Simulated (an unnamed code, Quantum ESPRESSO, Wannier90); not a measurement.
# Ballistic channels from Wannier functions: straight Zn chain, spacing 2.42 Å, part 3 of 6

How many channels does the wire offer, and does a small Wannier basis get them right? The wire: straight Zn chain, spacing 2.42 Å.

Quantum ESPRESSO 7.5 and Wannier90 3.1.0; plane-wave DFT, PBEsol, GBRV ultrasoft pseudopotentials; cross-check by the unnamed code with PAW datasets.

So far. Step 2 (Self-consistent run): The run needed 10 iterations to bring the estimated error under 1e-07 Ry. Step 6 (Wannier functions and transport, with num_wann = 4): The frozen window can't hold more states than there are functions: narrow it or add projections.

### Step 7. Neighbour list from wannier90 -pp

Level of this step: maximally localised Wannier functions and ballistic conductance; plane-wave DFT, PBEsol, GBRV ultrasoft pseudopotentials (Wannier90).

The cure tried: more projections, so that every state of the frozen window has its function.

The .win file sets projections and windows: states in the frozen window are kept exactly, the outer window gives room to disentangle.

wan.win

```
num_wann = 9
num_bands = 39
num_iter = 200
num_print_cycles = 20
conv_tol = 1e-8
conv_window = 5
guiding_centres = true
dis_num_iter = 1500
dis_conv_tol = 1e-8
dis_win_min = -11.9511
dis_win_max = 19.0489
dis_froz_max = 0.5489
search_shells = 120
fermi_energy = -0.9511

transport = true
transport_mode = bulk
one_dim_axis = z
dist_cutoff = 16.83
dist_cutoff_mode = one_dim
tran_win_min = -4.0
tran_win_max = 2.0
tran_energy_step = 0.02

bands_plot = true
bands_num_points = 96
begin kpoint_path
G 0.0 0.0 0.0 Z 0.0 0.0 0.5
end kpoint_path

begin projections
Zn:s;p;d
end projections

begin unit_cell_cart
ang
  8.0000000000 0.0000000000 0.0000000000
  0.0000000000 8.0000000000 0.0000000000
  0.0000000000 0.0000000000 2.4180000000
end unit_cell_cart

begin atoms_frac
  Zn 0.0000000000 0.0000000000 0.0000000000
end atoms_frac

mp_grid = 1 1 14
begin kpoints
  0.0 0.0 0.0000000000
  0.0 0.0 0.0714285714
  0.0 0.0 0.1428571429
  0.0 0.0 0.2142857143
  0.0 0.0 0.2857142857
  0.0 0.0 0.3571428571
  0.0 0.0 0.4285714286
  0.0 0.0 0.5000000000
  0.0 0.0 0.5714285714
  0.0 0.0 0.6428571429
  0.0 0.0 0.7142857143
  0.0 0.0 0.7857142857
  0.0 0.0 0.8571428571
  0.0 0.0 0.9285714286
end kpoints
```

On the command line:

```sh
$ OMP_NUM_THREADS=1 wannier90.x -pp wan > wan.pp.log
```

Output:

```text
[banner, memory and clock lines left out]
+---------------------------------------------------+
             |                                                   |
             |                   WANNIER90                       |
             |                                                   |
             +---------------------------------------------------+
             |                                                   |
             |        Welcome to the Maximally-Localized         |
             |        Generalized Wannier Functions code         |
             |                             |
             |                                                   |
             |                                                   |
             |  Wannier90 Developer Group:                       |
             |    Giovanni Pizzi    (EPFL)                       |
             |    Valerio Vitale    (Cambridge)                  |
             |    David Vanderbilt  (Rutgers University)         |
             |    Nicola Marzari    (EPFL)                       |
             |    Ivo Souza         (Universidad del Pais Vasco) |
             |    Arash A. Mostofi  (Imperial College London)    |
             |    Jonathan R. Yates (University of Oxford)       |
             |                                                   |
             |  For the full list of Wannier90 3.x authors,      |
             |  please check the code documentation and the      |
             |  README on the GitHub page of the code            |
             |                                                   |
             |                                                   |
             |                                                   |
             |  [ref] "Wannier90 as a community code:            |
             |        new features and applications",            |
             |        165902 (2020).                             |
             |            |
             |                                                   |
             |  in any publications arising from the use of      |
             |                                                   |
             |  [ref] "Maximally Localized Generalised Wannier   |
             |         Functions for Composite Energy Bands"     |
             |         N. Marzari and D. Vanderbilt              |
             |         Phys. Rev. B 56 12847 (1997)              |
             |                                                   |
             |  [ref] "Maximally Localized Wannier Functions     |
             |         for Entangled Energy Bands"               |
             |         I. Souza, N. Marzari and D. Vanderbilt    |
             |         Phys. Rev. B 65 035109 (2001)             |
             |                                                   |
             |                                                   |
             | Copyright (c) 1996-2020                           |
             |        The Wannier90 Developer Group and          |
             |        individual contributors                    |
             |                                                   |
             |      Release: 3.1.0        5th March    2020      |
             |                                                   |
             | This program is free software; you can            |
             | redistribute it and/or modify it under the terms  |
             | of the GNU General Public License as published by |
             | the Free Software Foundation; either version 2 of |
             | the License, or (at your option) any later version|
             |                                                   |
             | This program is distributed in the hope that it   |
             | will be useful, but WITHOUT ANY WARRANTY; without |
             | even the implied warranty of MERCHANTABILITY or   |
             | FITNESS FOR A PARTICULAR PURPOSE. See the GNU     |
             | General Public License for more details.          |
             |                                                   |
             | You should have received a copy of the GNU General|
             | Public License along with this program; if not,   |
             | write to the Free Software Foundation, Inc.,      |
             | 675 Mass Ave, Cambridge, MA 02139, USA.           |
             |                                                   |
             +---------------------------------------------------+
             +---------------------------------------------------+

 ******************************************************************************
 * -> Using CODATA 2006 constant values                                       *
 *    (                      *
 * -> Using Bohr value from CODATA                                            *
 ******************************************************************************

 Running in serial (with parallel executable)

                                    ------
                                    SYSTEM
                                    ------

                              Lattice Vectors (Ang)
                    a_1     8.000000   0.000000   0.000000
                    a_2     0.000000   8.000000   0.000000
                    a_3     0.000000   0.000000   2.418000

                   Unit Cell Volume:     154.75200  (Ang^3)

                        Reciprocal-Space Vectors (Ang^-1)
                    b_1     0.785398   0.000000   0.000000
                    b_2     0.000000   0.785398   0.000000
                    b_3     0.000000   0.000000   2.598505

 *----------------------------------------------------------------------------*
 |   Site       Fractional Coordinate          Cartesian Coordinate (Ang)     |
 +----------------------------------------------------------------------------+
 | Zn   1   0.00000   0.00000   0.00000   |    0.00000   0.00000   0.00000    |
 *----------------------------------------------------------------------------*
                                ------------
                                K-POINT GRID
                                ------------

             Grid size =  1 x  1 x 14      Total points =   14

 *---------------------------------- MAIN ------------------------------------*
 |  Number of Wannier Functions               :                 9             |
 |  Number of Objective Wannier Functions     :                 9             |
 |  Number of input Bloch states              :                39             |
 |  Output verbosity (1=low, 5=high)          :                 1             |
[...]
|  Write on-site energies <0n|H|0n> to file  :                 F             |
 |  Use guiding centre to control phases      :                 T             |
 |  Use phases for initial projections        :                 F             |
 |  Iterations before starting guiding centres:                 0             |
 |  Iterations between using guiding centres  :                 1             |
 *----------------------------------------------------------------------------*
 *------------------------------- DISENTANGLE --------------------------------*
 |  Using band disentanglement                :                 T             |
 |  Total number of iterations                :              1500             |
 |  Mixing ratio                              :             0.500             |
 |  Convergence tolerence                     :         1.000E-08             |
 |  Convergence window                        :                 3             |
 *----------------------------------------------------------------------------*
 *-------------------------------- PLOTTING ----------------------------------*
 |  Plotting interpolated bandstructure       :                 T             |
 |   Number of K-path sections                :                 1             |
 |   Divisions along first K-path section     :                96             |
 |   Output format                            :           gnuplot             |
 |   Output mode                              :               s-k             |
 *----------------------------------------------------------------------------*
 |   K-space path sections:                                                   |
 |    From: G       0.000  0.000  0.000     To: Z       0.000  0.000  0.500   |
 *----------------------------------------------------------------------------*
 *------------------------------- TRANSPORT ----------------------------------*
 |  Transport mode                            :              bulk             |
 |   Hamiltonian from external files          :                 F             |
 |   System extended in                       :                 z             |
 |   Centre of the unit cell to which WF are translated (fract. coords):      |
 |                                       0.000000,    0.000000,    0.000000   |
 |  Fermi energy (eV)                         :            -0.951             |
 *----------------------------------------------------------------------------*

 *---------------------------------- K-MESH ----------------------------------*
 +----------------------------------------------------------------------------+
 |                    Distance to Nearest-Neighbour Shells                    |
 |                    ------------------------------------                    |
 |          Shell             Distance (Ang^-1)          Multiplicity         |
 |          -----             -----------------          ------------         |
 |             1                   0.185608                      2            |
 |             2                   0.371215                      2            |
 |             3                   0.556823                      2            |
 |             4                   0.742430                      2            |
 |             5                   0.785398                      4            |
 |             6                   0.807032                      8            |
 |             7                   0.868706                      8            |
 |             8                   0.928038                      2            |
 |             9                   0.962757                      8            |
 |            10                   1.080765                      8            |
 |            11                   1.110721                      4            |
 |            12                   1.113645                      2            |
 |            13                   1.126122                      8            |
 |            14                   1.171111                      8            |
 |            15                   1.215773                      8            |
 |            16                   1.242478                      8            |
[...]
|           113                   2.997496                      8            |
 |           114                   2.999444                      8            |
 |           115                   3.017163                      8            |
 |           116                   3.036384                      8            |
 |           117                   3.042903                     16            |
 |           118                   3.071822                      8            |
 |           119                   3.100567                     16            |
 |           120                   3.115624                     16            |
 +----------------------------------------------------------------------------+
 | The b-vectors are chosen automatically                                     |
 | The following shells are used:   1,  5                                     |
 +----------------------------------------------------------------------------+
 |                        Shell   # Nearest-Neighbours                        |
 |                        -----   --------------------                        |
 |                          1               2                                 |
 |                          5               4                                 |
 +----------------------------------------------------------------------------+
 | Completeness relation is fully satisfied [Eq. (B1), PRB 56, 12847 (1997)]  |
 +----------------------------------------------------------------------------+
 |                  b_k Vectors (Ang^-1) and Weights (Ang^2)                  |
 |                  ----------------------------------------                  |
 |            No.         b_k(x)      b_k(y)      b_k(z)        w_b           |
 |            ---        --------------------------------     --------        |
 |             1         0.000000    0.000000    0.185608    14.513726        |
 |             2         0.000000    0.000000   -0.185608    14.513726        |
 |             3         0.785398    0.000000    0.000000     0.810569        |
 |             4         0.000000    0.785398    0.000000     0.810569        |
 |             5         0.000000   -0.785398    0.000000     0.810569        |
 |             6        -0.785398    0.000000    0.000000     0.810569        |
 +----------------------------------------------------------------------------+
 |                           b_k Directions (Ang^-1)                          |
 |                           -----------------------                          |
 |            No.           x           y           z                         |
 |            ---        --------------------------------                     |
 |             1         0.000000    0.000000    0.185608                     |
 |             2         0.785398    0.000000    0.000000                     |
 |             3         0.000000    0.785398    0.000000                     |
 +----------------------------------------------------------------------------+

 *============================================================================*

 Starting a new Wannier90 calculation ...

 Exiting... wan.nnkp written.
```

Hardware: 1 MPI rank of Intel Xeon Platinum 8259CL at 2.50GHz (Skylake/Cascade Lake), shared host.

### Step 8. Overlaps and projections

pw2wannier90.x computes the overlaps between neighbouring k-points and the projections.

wan.p2w.in

```
&inputpp
  prefix = 'nscf'
  outdir = './out'
  seedname = 'wan'
  write_mmn = .true.
  write_amn = .true.
  write_unk = .false.
/
```

On the command line:

```sh
$ OMP_NUM_THREADS=1 mpirun -n 4 pw2wannier90.x -in wan.p2w.in > wan.p2w.out
```

Output:

```text
[banner, memory and clock lines left out]
Program PW2WANNIER v.7.5 starts
[citation notice left out]

[...]
Reading nscf_save data

     ./out/nscf.save/

[...]
negative rho (up, down):  1.584E-05 0.000E+00
     Reading collected, re-writing distributed wavefunctions

      Spin CASE ( default = unpolarized )

  Wannier mode is: standalone

  -----------------
  *** Reading nnkp
  -----------------

  Checking info from wannier.nnkp file

  - Real lattice is ok
  - Reciprocal lattice is ok
  - K-points are ok
  - Number of wannier functions is ok (  9)
  - All guiding functions are given

  Projections:
    0.000000    0.000000    0.000000  0  1  1    1.000000
    0.000000    0.000000    0.000000  1  1  1    1.000000
    0.000000    0.000000    0.000000  1  2  1    1.000000
    0.000000    0.000000    0.000000  1  3  1    1.000000
    0.000000    0.000000    0.000000  2  1  1    1.000000
    0.000000    0.000000    0.000000  2  2  1    1.000000
    0.000000    0.000000    0.000000  2  3  1    1.000000
    0.000000    0.000000    0.000000  2  4  1    1.000000
    0.000000    0.000000    0.000000  2  5  1    1.000000

  Reading data about k-point neighbours

  All neighbours are found

  Opening pp-files

  *** Compute  A projections

  Number of local k points =       14
       1       2       3       4       5       6       7       8       9      10
      11      12      13      14
  AMN calculated

  ---------------
  *** Compute  M
  ---------------

  Number of local k points =       14
       1       2       3       4       5       6       7       8       9      10
      11      12      13      14
  MMN calculated

  *** Orbital terms are not computed

  *** SHC terms are not computed

  ----------------
  *** Write bands
  ----------------

  *** Plot info is not printed

  *** Parity info is not printed

  ------------
  *** Stop pp
  ------------

     Internal routines:
```

(Part 3 of 6 ends here.)

[Logs are printed without paths, hosts, clocks, repeated set-up lines and the standing remarks that a program may print on its own settings, such as how far it seeks lower states.]

[Hosts, paths, dates, database ids (printed as entryN), source tags and the programs' standing remarks are cut or masked in the printed files.]

[Maps of the electrostatic potential energy from the unnamed code leave out the sawtooth potential of an applied field or a dipole correction, so their vacuum need not be flat; planar profiles and work functions include it.]
